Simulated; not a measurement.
Computed results, one entry a study.

**How Ni(110) screens a field**

The cell holds 6 atoms: 6 Ni. Its edges and angles: a = 3.520 Å, b = 2.489 Å, c = 24.223 Å, α = 90.0°, β = 90.0°, γ = 90.0°. Vacuum lies along c.

```yaml
method: plane-wave DFT, PBE, built-in PAW (and 1 further level or step)
program: unnamed code
settings_of_one_run: cutoff 420 eV, 14×20×1 k-mesh, Fermi-Dirac occupations, smearing width 0.1 eV, collinear spin, metal Ni, face 110, 6 layers, starting moments 0.7 0.7 0.7 0.7 0.7 0.7 μB
cost: 10 runs, 50 min in all on 4 threads of Arm Neoverse N1, shared host (the runs of this entry)
notes: The run is spin-polarised, with a total moment of 4.09 μB a cell (absolute 4.66). The program’s warnings: xc potential rough in thin density. The atoms are held at bulk positions with the tabulated experimental lattice constant.
work_function: 4.47 eV
image_plane_upper_face: 1.49 Å
induced_electrons_on_the_upper_face_over_eps_0e: -1.00
equivalent_conductor_thickness_p_eps_0ae: 9.22 Å
```

The induced charge has its centre 1.49 Å outside the outermost atoms; this is the plane from which a capacitor's gap or an image potential counts. The equivalent conductor thickness exceeds the distance between the outer atoms by 2.99 Å, about the sum of the two image-plane distances.

[Logs are printed without paths, hosts, clocks, repeated set-up lines and the standing remarks that a program may print on its own settings, such as how far it seeks lower states.]

[Hosts, paths, dates, database ids (printed as entryN), source tags and the programs' standing remarks are cut or masked in the printed files.]

[Maps of the electrostatic potential energy from the program leave out the sawtooth potential of an applied field or a dipole correction, so their vacuum need not be flat; planar profiles and work functions include it.]
